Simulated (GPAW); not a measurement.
## 1T-SiTe2 monolayer: dipole along the normal against field, fitted and tested on a withheld row

System: 1T-SiTe2 monolayer, 2 Te and 1 Si in the cell. Cell as run: a = 3.793, b = 3.793, c = 21.246 Å, angles 90.0, 90.0, 120.0°, 3 atoms. From the study “Screening of a field by 1T-SiTe2 monolayer”.

Method: GPAW, PAW setups; layer in a repeated cell with vacuum, relaxation of atoms and in-plane cell; induced dipole against applied field (GPAW 26.7.0). Settings shared by all rows: cutoff 400 eV. The layer's cell and atoms come from the relaxation; spin-orbit coupling and temperature are left out.

Results; the value marked ? is withheld:

| field (V/Å) | dipole along the normal (e·Å) |
| --- | --- |
| -0.2 | -0.0819 |
| -0.1 | -0.0409 |
| -0.05 | -0.0205 |
| 0 | -0.0010 |
| 0.05 | 0.0205 |
| 0.1 | ? |
| 0.2 | 0.0819 |
| 0.3 | 0.1228 |

**Question.** Fit the rows given and predict the dipole along the normal at field = 0.1 V/Å.

**Law.** In a weak field the induced dipole is proportional to the field, so the points should lie on a straight line whose intercept is the permanent dipole. In symbols, p = c0 + c1 F, with dipole along the normal in e·Å.

**Fit.** Least squares on 7 rows: the means are 0.0285714 for F and 0.0115571 for the value; the sums about the means are Sxx = 0.179286 and Sxy = 0.0734286. So c1 = Sxy/Sxx = 0.409562 and c0 = 0.0115571 − c1 × 0.0285714 = -1.4462e-4.

| field (V/Å) | computed | fit | computed − fit |
| --- | --- | --- | --- |
| -0.2 | -0.0819 | -0.08206 | 0.00016 |
| -0.1 | -0.0409 | -0.04110 | 0.00020 |
| -0.05 | -0.0205 | -0.02062 | 0.00012 |
| 0 | -0.0010 | -0.00014 | -0.00086 |
| 0.05 | 0.0205 | 0.02033 | 0.00017 |
| 0.2 | 0.0819 | 0.08177 | 0.00013 |
| 0.3 | 0.1228 | 0.12272 | 0.00008 |

The slope, 0.41 e Å²/V, is the response of the cell; times 14.40 eV Å it is a polarisability volume α of 5.9 Å³. Over the cell's area of 12.46 Å², 4πα/A = 5.95 Å, which in a slab model is d (1 − 1/ε).

**Prediction.** At field = 0.1 V/Å the law predicts 0.04081 e·Å. The computed value is 0.0409 e·Å, 0.00009 above the prediction (0.2 % of it). The row lies between fitted rows, so this is an interpolation. The miss is smaller than the rms residual of the fit, 0.00035.

Wall times in the study that this comes from, which may hold more runs than are used here (GPAW, whole script, PBE, SiTe2, 3 atoms, k-mesh 9×9, cutoff 400 eV): 8 runs, 11 to 41 s each, on 1 thread of Intel Xeon Platinum 8488C (Sapphire Rapids), shared host.

[Hosts, paths, dates, database ids (printed as entryN), source tags and the programs' standing remarks are cut or masked in the printed files.]
